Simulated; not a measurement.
# Stack of Ti2CCl2 MXene under Ti2CO2 MXene, upper layer turned by 180° in a perpendicular field, part 2 of 4

What dipole does a perpendicular field induce in the stack of Ti2CCl2 MXene under Ti2CO2 MXene, upper layer turned by 180°? A positive field points along +c.

Plane-wave DFT, PBEsol-D3(BJ), built-in PAW.

So far. Step 2 (Relaxation): The lattice constant a goes from 3.100 to 3.059 Å.

**3. Atoms held, field 0**

A sawtooth potential applies the field, turning back in the middle of the vacuum. With the dipole correction the typed value is the field outside the slab. The induced dipole is small, so the SCF threshold is tight.

The cell differs from the one that the last finished run ended in (c 50.729 → 30.541 Å).

Input file input.yaml:

```yaml
crystal:
  lattice:
    - [3.058748885, 0.0, 0.0]
    - [-1.5293744425, 2.6489542382, 0.0]
    - [0.0, 0.0, 30.5414238138]
  atoms:
    - { symbol: Cl, position: [0.3333333333, 0.6666666667, 0.2946817429] }
    - { symbol: Ti, position: [0.6666666667, 0.3333333333, 0.3499435454] }
    - { symbol: C, position: [0.0, 0.0, 0.3864643763] }
    - { symbol: Ti, position: [0.3333333333, 0.6666666667, 0.4231987161] }
    - { symbol: Cl, position: [0.6666666667, 0.3333333333, 0.4776530833] }
    - { symbol: O, position: [0.0, 0.0, 0.563868929] }
    - { symbol: Ti, position: [0.6666666667, 0.3333333333, 0.5929528332] }
    - { symbol: C, position: [0.3333333333, 0.6666666667, 0.6346005101] }
    - { symbol: Ti, position: [0.0, 0.0, 0.6767004521] }
    - { symbol: O, position: [0.6666666667, 0.3333333333, 0.7053182571] }
kpoints:
  mp_grid: { grid: [18, 18, 1] }
  band_path:
    path: [[0, 0, 0], [0.5, 0, 0], [0.33333333, 0.33333333, 0], [0, 0, 0]]
    npoints: 16
hamiltonian:
  xc: pbesol
  dispersion: d3bj
scf:
  occupations: { method: fermi_dirac, width: 0.05 }
  convergence: { dr2_threshold: 1.0e-10 }
efield:
  axis: 3
  dipole_correction: true
  ramp_position: 0.97
  ramp_width: 0.06
  amplitude: 0
output:
  dos: { projected: true, e_range: [-6, 5] }
  bader: true
  write_potential: true
  write_density: true
  volumetric_format: npy
  elf: true
```

On the command line:

```console
$ dft run input.yaml --threads 4 --pin off --max-ram 6144MiB --backend cpu --events-out ev --progress --plain --runs-dir out
```

Numbers of over 12 decimals in the logs are rounded to 6 here.

The program printed:

```text
[...]
Crystal: 10 atoms, lattice volume = 247.461 Å³
Basis set: ecut = 420 eV, 4771 PW (Γ)
Bands: 51, of which v1, the nominal top of the filled ones, is band 41 counted from 1 (40 counted from 0)
Symmetry: 6 space group operations
[...]
k-points: 37 of 324 (time reversal used)
[...]
SCF iter   1: F=—  HF=-13647.924866 eV  |F-HF|=—  |Δ(HF+E_count)|=         —  Δρ=2.07e-2  dr2=2.51e1  ethr=1.77e-3  p=-0.058 e·Å  D=-4.24e-2 V/Å  ΔV_dip=1.30 eV  dr2_dipole=9.19e0  V_vac-E_F(+/−)=6.39/5.09 eV  ⟨swp⟩=7.4  Hψ=8376  notcnv=0  defer=3
efield: sawtooth ramp at fractional position 0.9700 (set: `efield.ramp_position`, or a place that a band, a saddle search or an elastic batch's reference lends), width 0.0600; the density the first Hamiltonian is built on has a dipole p = -0.058 e·Å; the dipole correction subtracts the counter field D = -4.24e-2 V/Å, which shifts the + side's vacuum level by +1.30 eV against the − side's; the planar-averaged density in the ramp window peaks in size at 4.7e-6 e/Å³
[...]
SCF iter   2: F=—  HF=-13647.536107 eV  |F-HF|=—  |Δ(HF+E_count)|=   3.89e-1  Δρ=8.48e-3  dr2=1.06e0  ethr=1.77e-3  p=-0.116 e·Å  D=-8.51e-2 V/Å  ΔV_dip=2.60 eV  dr2_dipole=5.63e-1  V_vac-E_F(+/−)=6.43/3.83 eV  ⟨swp⟩=2.1  Hψ=3211  notcnv=0  defer=57
[...]
SCF iter  18: F=-13647.423720 eV  HF=-13647.423720 eV  |F-HF|=4.91e-11  |Δ(HF+E_count)|=  1.75e-10  Δρ=1.40e-7  dr2=6.54e-11  ethr=1.00e-12  p=-0.050 e·Å  D=-3.65e-2 V/Å  ΔV_dip=1.11 eV  dr2_dipole=2.81e-12  V_vac-E_F(+/−)=5.42/4.30 eV  ⟨swp⟩=9.4  Hψ=6688  notcnv=0
SCF 1 converged in 18 iterations: F = -13647.423720 eV  dr2 = 6.54e-11
[...]
NSCF: frozen V_eff on 49 k-points
efield: sawtooth ramp at fractional position 0.9700 (kept from the solve that this one continues, or follows in the run), width 0.0600; the density the first Hamiltonian is built on has a dipole p = -0.050 e·Å; the dipole correction subtracts the counter field D = -3.65e-2 V/Å, which shifts the + side's vacuum level by +1.11 eV against the − side's; the planar-averaged density in the ramp window peaks in size at 1.2e-6 e/Å³
[...]
SCF converged after 18 iterations
Free energy (F): -13647.423720 eV
[...]
Internal energy: -13647.405286 eV  (E = F + TS)
E sigma→0 (E₀):  -13647.414503 eV
Entropy (-TS):   -0.018434 eV (-1.843 meV/atom)
Fermi energy:    3.529407 eV
Dipole field:    D = -0.036487 V/Å  (p = -0.049898 e·Å, saw-weighted, corrected)
Work function:   Φ+ = 5.4189 eV   Φ− = 4.3045 eV
Levels:          The Fermi level and band energies are counted from a zero that moves with the ramp; work functions are not
[...]
--- Band table (eV; the first three rows and the last of 37) ---
  k-point 0: bands = [... 37 lower, 2.2365, 3.1219, 3.1219, 3.5207, 3.5207, 3.5491, 3.7585, 3.7585, ... 6 higher]
  k-point 1: bands = [... 37 lower, 2.2840, 2.7231, 2.8523, 3.4562, 3.6002, 3.6332, 3.9468, 4.0326, ... 6 higher]
  k-point 2: bands = [... 37 lower, 2.0005, 2.3818, 2.4411, 3.2412, 3.7982, 3.8099, 3.9736, 4.3982, ... 6 higher]
  k-point 36: bands = [... 37 lower, 0.2993, 0.4391, 0.5212, 4.0176, 4.2974, 4.5453, 4.6507, 4.7058, ... 6 higher]
--- Bader charges: 10 sites ---
  site symbol  charge [e]  shift [e]
     0     Cl     -0.6272     0.0003
     1     Ti      1.5718     0.0001
     2      C     -1.8827     0.0003
     3     Ti      1.5781     0.0002
     4     Cl     -0.6076     0.0003
     5      O     -1.1432     0.0016
     6     Ti      1.9554     0.0012
     7      C     -1.6789     0.0008
     8     Ti      1.9619     0.0014
     9      O     -1.1277     0.0018
  estimated error of the sums over rays = 7.0e-4 e
```

It took 47 s on 4 threads of Arm Neoverse V2, shared host; peak memory 0.93 GiB; 3.1 min of CPU time.

The column dr2 measures how far the density is from self-consistency, as an energy; F and HF (Harris–Foulkes) agree once it is small.

This step gave:

| Property | Result |
| --- | --- |
| energy at zero smearing | -13647.4145 eV |
| work function, upper face | 5.419 eV |
| work function, lower face | 4.305 eV |
| dipole along the normal | -0.04990 e·Å |
| step between the vacuum levels | 1.114 eV |

Running mean over a fixed 2.7 Å (it still follows the layers) of the planar mean; the ramp of the sawtooth is left out. Electron's electrostatic potential energy less the Fermi level against z:

z (Å), electron's electrostatic potential energy less the Fermi level (eV) and a bar from the least value:
```
      3.5        4.3 ############################
      4.0        4.3 ############################
      4.5        4.3 ############################
      5.0        4.3 ############################
      5.5        4.3 ############################
      6.0        4.3 ############################
      6.5        4.2 ############################
      7.0        3.7 ###########################
      7.5        1.7 #######################
      8.0       -1.1 ##################
      8.5       -3.1 ##############
      9.0       -5.3 ##########
      9.5       -8.0 #####
     10.0       -9.3 ##
     10.5       -9.3 ##
     11.0       -9.5 ##
     11.5      -10.4 
     12.0      -10.6 
     12.5       -9.7 ##
     13.0       -9.3 ##
     13.5       -9.4 ##
     14.0       -8.4 ####
     14.5       -5.7 #########
     15.0       -3.3 ##############
     15.5       -1.9 ################
     16.0       -1.3 #################
     16.5       -2.1 ################
     17.0       -4.5 ###########
     17.5       -7.0 #######
     18.0       -9.0 ###
     18.5       -9.9 #
     19.0       -9.3 ##
     19.5       -9.2 ##
     20.0       -9.6 ##
     20.5       -9.8 #
     21.0       -8.0 #####
     21.5       -5.8 #########
     22.0       -2.8 ###############
     22.5        0.6 #####################
     23.0        3.6 ###########################
     23.5        5.1 #############################
     24.0        5.4 ##############################
     24.5        5.4 ##############################
     25.0        5.4 ##############################
     25.5        5.4 ##############################
     26.0        5.4 ##############################
     26.5        5.4 ##############################
     27.0        5.4 ##############################
```

The density of states has structure finer than the step of the table below, so its rows give means over 0.2 eV, whole bins alone (the curve runs from -6 to 1.44 eV). Peaks (eV: height): -5.72: 18.2, -5.50: 23.3, -4.84: 20.1, -4.18: 16.7, -3.49: 16.3, -3.35: 14.9, 1.36: 14.4.

The density of states by energy, zero at the Fermi level; means over each step:

energy (eV), density of states (states/eV a cell) and a bar:
```
     -5.8        7.9 #####################
     -5.6        8.4 ######################
     -5.4       10.5 #############################
     -5.2        7.8 ####################
     -5.0       10.0 ###########################
     -4.8       11.0 ##############################
     -4.6        7.7 ####################
     -4.4        7.8 ####################
     -4.2        9.0 ########################
     -4.0        7.1 ##################
     -3.8        5.6 ##############
     -3.6        6.8 ##################
     -3.4        9.7 ##########################
     -3.2        7.2 ###################
     -3.0        4.7 ###########
     -2.8        4.0 #########
     -2.6        3.9 #########
     -2.4        3.2 #######
     -2.2        4.7 ###########
     -2.0        3.6 ########
     -1.8        2.2 ####
     -1.6        1.8 ###
     -1.4        2.0 ###
     -1.2        2.2 ####
     -1.0        1.5 ##
     -0.8        1.4 #
     -0.6        1.7 ##
     -0.4        1.2 #
     -0.2        0.9 
      0.0        2.1 ####
      0.2        5.5 ##############
      0.4        5.6 ##############
      0.6        3.5 ########
      0.8        2.4 ####
      1.0        3.4 ########
      1.2        6.9 ##################
```

Projected DOS per atom over height of the atomic layer and energy from the Fermi level. Layers: Cl Ti C Ti Cl O Ti C Ti O from below.

Ten even steps from '_' (0.00 states/eV) to '@' (3.24 states/eV), each cell a mean:
```
__::__::____@@__@@__
__::__..____::__::__
__..__..____::__::__
__::__::____==__==__
__..__..____________
__..__..____________
__..__..____________
__..__..______..____
______________..____
______________..____
__________....++....
____________..--..__
____::______..::....
....--........::....
::--##--::....::....
--::==::--__________
==..--::++::______..
--......::++..__..**
::______::%%--..--%%
::______::++::::::++
++..__..++==::..::++
==....__----....::++
```
Columns: height of the atomic layer (Å) from 9 to 21.5 (not evenly spaced); rows upwards: energy from the Fermi level (eV) from -5.96 to 1.42.

The electronic bands at the labelled points (eV, zero at the Fermi level):

```
  point  band 38  band 39  band 40  band 41  band 42  band 43  band 44  band 45
      Γ    -1.29    -0.41    -0.41    -0.01    -0.01     0.02     0.23     0.23
halfway    -2.55    -1.85    -1.62    -1.18     0.26     0.84     1.01     1.12
      M    -2.55    -2.11    -2.07    -2.00     0.03     1.32     1.75     1.75
halfway    -3.28    -2.79    -2.41    -0.78     0.50     1.26     1.41     1.54
      K    -3.23    -3.09    -3.01     0.49     0.77     1.02     1.12     1.18
halfway    -3.03    -2.49    -1.77    -0.48     0.03     0.39     1.27     1.35
      Γ    -1.29    -0.41    -0.41    -0.01    -0.01     0.02     0.23     0.23
```

ELF in the ca plane at fractional y = 0.333, with atoms of Ti and Cl and O within 0.2 Å of it. It is the smooth field of the valence electrons, not physical close to the nuclei.

Ten even steps from '0' (0.00) to '9' (0.89), each cell a mean:
```
53244211489998401212442244113688741000000000
46413212798799710016556112127879863100000000
04512223785489820026216211138748963100000000
56313212698899610015665122127889862000000000
43244211379998301222332354212688631000000000
13675221135542003664113676211122200000000000
25775222111100004776325786322000000000000000
13575211136653003553113676211133210000000000
```
Columns run along c (16.0 Å, from fractional 0.35 to 0.88 of the cell), rows up along a (3.1 Å). Atoms in or near the plane, at fractional coordinates: Cl at (0.48, 0.67), Ti at (0.59, 0.67), O at (0.71, 0.67).

Valence density in the ca plane at fractional y = 0.333, with atoms of Ti and Cl and O within 0.2 Å of it. It is the smooth field of the valence electrons, not physical close to the nuclei.

Values in e/Å³, 5 rows by 16 columns, each cell a mean:
```
0.1 0.2 1.7 1.8 0.3 0.3 1.1 0.9 0.1 0.4 2.8 0.4 0.2 1.4 0.8 0.0
0.0 0.1 4.7 4.9 0.2 0.3 1.1 1.1 0.1 1.1 7.9 0.7 0.2 3.9 2.3 0.0
0.1 0.3 1.8 1.9 0.3 0.3 1.1 0.9 0.1 0.5 3.0 0.4 0.2 1.5 0.8 0.0
0.2 0.6 0.3 0.4 0.5 0.4 0.3 0.2 0.1 0.4 0.3 0.4 0.4 0.3 0.1 0.0
0.2 0.6 0.2 0.4 0.5 0.4 0.3 0.2 0.1 0.4 0.3 0.4 0.5 0.3 0.1 0.0
```
Columns run along c (16.0 Å, from fractional 0.26 to 0.78 of the cell), rows up along a (3.1 Å). Atoms in or near the plane, at fractional coordinates: Ti at (0.35, 0.67), Cl at (0.48, 0.67), Ti at (0.59, 0.67), O at (0.71, 0.67).

Electrostatic potential energy in the ca plane at fractional y = 0.333, with atoms of Ti and Cl and O within 0.2 Å of it. With pseudopotentials it is smooth inside the atoms' cores, unlike the true potential.

Ten even steps from '0' (-36 eV) to '9' (8 eV), each cell a mean:
```
99999999999999998875335888888753479999863247
99999999999999999851002689888500048999730004
99999999999999999841001589998400028998620003
99999999999999999862002689888610048999730014
99999999999999998875446888878864589999864357
99999999999999877888888887667888999999988888
99999999999999876788888877556899999999988888
99999999999999987888778887667888899999987788
```
Columns run along c (16.0 Å, from fractional 0.11 to 0.63 of the cell; values clipped at the 3rd and 97th percentile), rows up along a (3.1 Å). Atoms in or near the plane, at fractional coordinates: Ti at (0.35, 0.67), Cl at (0.48, 0.67), Ti at (0.59, 0.67).

The work function of the upper face is 5.42 eV.

**4. Single point, field 0.03 V/Å**

input.yaml, as its differences from that of step 3:

```diff
@@ -32,6 +32,4 @@
   ramp_width: 0.06
-  amplitude: 0
+  amplitude: 0.03
 output:
-  dos: { projected: true, e_range: [-6, 5] }
-  bader: true
   write_potential: true
@@ -39,2 +37 @@
   volumetric_format: npy
-  elf: true
```

The program printed:

```text
[...]
Crystal: 10 atoms, lattice volume = 247.461 Å³
Basis set: ecut = 420 eV, 4771 PW (Γ)
Bands: 51, of which v1, the nominal top of the filled ones, is band 41 counted from 1 (40 counted from 0)
Symmetry: 6 space group operations
[...]
k-points: 37 of 324 (time reversal used)
[...]
k-point 0: bands = [... 37 lower, 2.2372, 3.1218, 3.1218, 3.5182, 3.5182, 3.5462, 3.7581, 3.7581, ... 6 higher]
  k-point 1: bands = [... 37 lower, 2.2847, 2.7230, 2.8521, 3.4536, 3.5976, 3.6303, 3.9466, 4.0323, ... 6 higher]
  k-point 2: bands = [... 37 lower, 2.0003, 2.3824, 2.4409, 3.2386, 3.7956, 3.8069, 3.9734, 4.3979, ... 6 higher]
  k-point 36: bands = [... 37 lower, 0.2970, 0.4381, 0.5231, 4.0143, 4.2971, 4.5435, 4.6476, 4.7070, ... 6 higher]
[key lines of the parts left out:]
SCF converged after 16 iterations
Free energy (F): -13647.422501 eV
Fermi energy:    3.527548 eV
Dipole field:    D = -0.022938 V/Å  (p = -0.031370 e·Å, saw-weighted, corrected)
```

Wall time 34 s (4 threads); peak memory 0.88 GiB; 2.2 min of CPU time.

The dipole is -0.0314 e·Å, 0.0185 e·Å from its value without field.

**5. Single point, field -0.03 V/Å**

input.yaml, as its differences from that of step 4:

```diff
@@ -32,3 +32,3 @@
   ramp_width: 0.06
-  amplitude: 0.03
+  amplitude: -0.03
 output:
```

The program printed:

```text
[...]
Crystal: 10 atoms, lattice volume = 247.461 Å³
Basis set: ecut = 420 eV, 4771 PW (Γ)
Bands: 51, of which v1, the nominal top of the filled ones, is band 41 counted from 1 (40 counted from 0)
Symmetry: 6 space group operations
[...]
k-points: 37 of 324 (time reversal used)
[...]
k-point 0: bands = [... 37 lower, 2.2357, 3.1220, 3.1220, 3.5231, 3.5231, 3.5519, 3.7589, 3.7589, ... 6 higher]
  k-point 1: bands = [... 37 lower, 2.2833, 2.7233, 2.8525, 3.4587, 3.6026, 3.6361, 3.9471, 4.0329, ... 6 higher]
  k-point 2: bands = [... 37 lower, 2.0007, 2.3812, 2.4414, 3.2438, 3.8007, 3.8128, 3.9739, 4.3984, ... 6 higher]
  k-point 36: bands = [... 37 lower, 0.3017, 0.4400, 0.5193, 4.0208, 4.2977, 4.5471, 4.6538, 4.7046, ... 6 higher]
[key lines of the parts left out:]
SCF converged after 16 iterations
Free energy (F): -13647.425494 eV
Fermi energy:    3.531204 eV
Dipole field:    D = -0.050031 V/Å  (p = -0.068420 e·Å, saw-weighted, corrected)
```

Run time: 34 s. Hardware: 4 threads; peak memory 0.88 GiB; 2.2 min of CPU time.

The dipole is -0.0684 e·Å, -0.0185 e·Å from its value without field.

**6. Atoms held, field 0.15 V/Å**

input.yaml, as its differences from that of step 5:

```diff
@@ -32,3 +32,3 @@
   ramp_width: 0.06
-  amplitude: -0.03
+  amplitude: 0.15
 output:
```

The program printed:

```text
[...]
Crystal: 10 atoms, lattice volume = 247.461 Å³
Basis set: ecut = 420 eV, 4771 PW (Γ)
Bands: 51, of which v1, the nominal top of the filled ones, is band 41 counted from 1 (40 counted from 0)
Symmetry: 6 space group operations
[...]
k-points: 37 of 324 (time reversal used)
[...]
k-point 0: bands = [... 37 lower, 2.2401, 3.1212, 3.1212, 3.5077, 3.5077, 3.5339, 3.7565, 3.7565, ... 6 higher]
  k-point 1: bands = [... 37 lower, 2.2872, 2.7224, 2.8512, 3.4426, 3.5869, 3.6180, 3.9453, 4.0310, ... 6 higher]
  k-point 2: bands = [... 37 lower, 1.9994, 2.3847, 2.4398, 3.2274, 3.7847, 3.7942, 3.9722, 4.3968, ... 6 higher]
  k-point 36: bands = [... 37 lower, 0.2868, 0.4343, 0.5307, 4.0007, 4.2958, 4.5359, 4.6344, 4.7117, ... 6 higher]
[key lines of the parts left out:]
SCF converged after 16 iterations
Free energy (F): -13647.423181 eV
Fermi energy:    3.519410 eV
Dipole field:    D = 0.031232 V/Å  (p = 0.042712 e·Å, saw-weighted, corrected)
```

The job ended after 35 s (4 threads; peak memory 0.88 GiB).

The dipole is 0.0427 e·Å, 0.0926 e·Å from its value without field.

**7. Atoms held, field 0.25 V/Å**

input.yaml, as its differences from that of step 6:

```diff
@@ -32,3 +32,3 @@
   ramp_width: 0.06
-  amplitude: 0.15
+  amplitude: 0.25
 output:
```

The program printed:

```text
[...]
Crystal: 10 atoms, lattice volume = 247.461 Å³
Basis set: ecut = 420 eV, 4771 PW (Γ)
Bands: 51, of which v1, the nominal top of the filled ones, is band 41 counted from 1 (40 counted from 0)
Symmetry: 6 space group operations
[...]
k-points: 37 of 324 (time reversal used)
[...]
k-point 0: bands = [... 37 lower, 2.2423, 3.1207, 3.1207, 3.4981, 3.4981, 3.5228, 3.7550, 3.7550, ... 6 higher]
  k-point 1: bands = [... 37 lower, 2.2892, 2.7218, 2.8505, 3.4326, 3.5771, 3.6068, 3.9442, 4.0298, ... 6 higher]
  k-point 2: bands = [... 37 lower, 1.9986, 2.3865, 2.4389, 3.2172, 3.7747, 3.7826, 3.9712, 4.3958, ... 6 higher]
  k-point 36: bands = [... 37 lower, 0.2775, 0.4311, 0.5371, 3.9884, 4.2947, 4.5289, 4.6226, 4.7156, ... 6 higher]
[key lines of the parts left out:]
SCF converged after 16 iterations
Free energy (F): -13647.430538 eV
Fermi energy:    3.511686 eV
Dipole field:    D = 0.076358 V/Å  (p = 0.104424 e·Å, saw-weighted, corrected)
```

Elapsed: 35 s, on 4 threads; peak memory 0.88 GiB; 2.3 min of CPU time.

The dipole is 0.104 e·Å, 0.154 e·Å from its value without field.

**8. Atoms held, field -0.25 V/Å**

input.yaml, as its differences from that of step 7:

```diff
@@ -32,4 +32,6 @@
   ramp_width: 0.06
-  amplitude: 0.25
+  amplitude: -0.25
 output:
+  dos: { projected: true, e_range: [-6, 5] }
+  bader: true
   write_potential: true
@@ -37 +39,2 @@
   volumetric_format: npy
+  elf: true
```

The program printed:

```text
[...]
Crystal: 10 atoms, lattice volume = 247.461 Å³
Basis set: ecut = 420 eV, 4771 PW (Γ)
Bands: 51, of which v1, the nominal top of the filled ones, is band 41 counted from 1 (40 counted from 0)
Symmetry: 6 space group operations
[...]
k-points: 37 of 324 (time reversal used)
[...]
--- Bader charges: 10 sites ---
  site symbol  charge [e]  shift [e]
     0     Cl     -0.6193     0.0003
     1     Ti      1.5751     0.0001
     2      C     -1.8827     0.0003
     3     Ti      1.5783     0.0002
     4     Cl     -0.6077     0.0003
     5      O     -1.1432     0.0016
     6     Ti      1.9549     0.0012
     7      C     -1.6792     0.0008
     8     Ti      1.9598     0.0014
     9      O     -1.1359     0.0018
  estimated error of the sums over rays = 7.0e-4 e
[key lines of the parts left out:]
SCF converged after 17 iterations
Free energy (F): -13647.455495 eV
Fermi energy:    3.542510 eV
Dipole field:    D = -0.149410 V/Å  (p = -0.204327 e·Å, saw-weighted, corrected)
```

Wall time 52 s (4 threads); peak memory 0.91 GiB; 3.4 min of CPU time.

The dipole is -0.204 e·Å, -0.154 e·Å from its value without field.

(Part 2 of 4 ends here.)

[Logs are printed without paths, hosts, clocks, repeated set-up lines and the standing remarks that a program may print on its own settings, such as how far it seeks lower states.]

[Hosts, paths, dates, database ids (printed as entryN), source tags and the programs' standing remarks are cut or masked in the printed files.]

[Maps of the electrostatic potential energy from the program leave out the sawtooth potential of an applied field or a dipole correction, so their vacuum need not be flat; planar profiles and work functions include it.]

[The density of states shown here was stored with 400 of the rows of the run's finer table, so its peaks can read low, often by over a quarter, or be missed, and its means over a window can be off by a tenth or more.]
